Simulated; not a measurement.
Computed results, one entry a study.

**I(V) of Pt(111) / 3.5 Å vacuum / Re(0001)**

The cell holds 22 atoms: 11 Pt and 11 Re. Its edges and angles: a = 2.773 Å, b = 2.773 Å, c = 62.236 Å, α = 90.0°, β = 90.0°, γ = 120.0°. It derives from Pt and Re. Regions: left lead, 11 atoms (11 Pt); right lead, 11 atoms (11 Re). Vacuum lies along c.

```yaml
method: plane-wave DFT, PBE, PAW files; density and current solved under bias between two reservoirs (Landauer), atoms on ideal sites; PAW set soft_1 (and 1 further level or step)
program: unnamed code
settings_of_one_run: cutoff 420 eV, 8×8×1 k-mesh, Fermi-Dirac occupations, smearing width 0.1 eV, left face Pt(111), right face Re(0001), gap 3.5 A, plane to plane, PAW set soft 1
cost: 1 run, 12 min in all on 4 threads of Arm Neoverse V2, shared host (the runs of this entry)
notes: The program’s warnings: xc potential rough in thin density. Spin-orbit coupling is left out, which matters for Pt and Re.
conductance_at_0_v: 2.0e14 S/m²
current_density_at_minus_0p6_v: -1.23e14 A/m²
current_density_at_minus_0p3_v: -5.64e13 A/m²
current_density_at_0p3_v: 8.02e13 A/m²
current_density_at_0p6_v: 1.72e14 A/m²
voltage_drop_at_0p6_v: 0.504 V
```

The junction passes 1.7e14 A/m² at 0.6 V and has a conductance of 2.0e14 S/m² at 0 V. With 0.18 G0 per surface cell the junction lies between tunnelling and contact.

[Logs are printed without paths, hosts, clocks, repeated set-up lines and the standing remarks that a program may print on its own settings, such as how far it seeks lower states.]

[Hosts, paths, dates, database ids (printed as entryN), source tags and the programs' standing remarks are cut or masked in the printed files.]
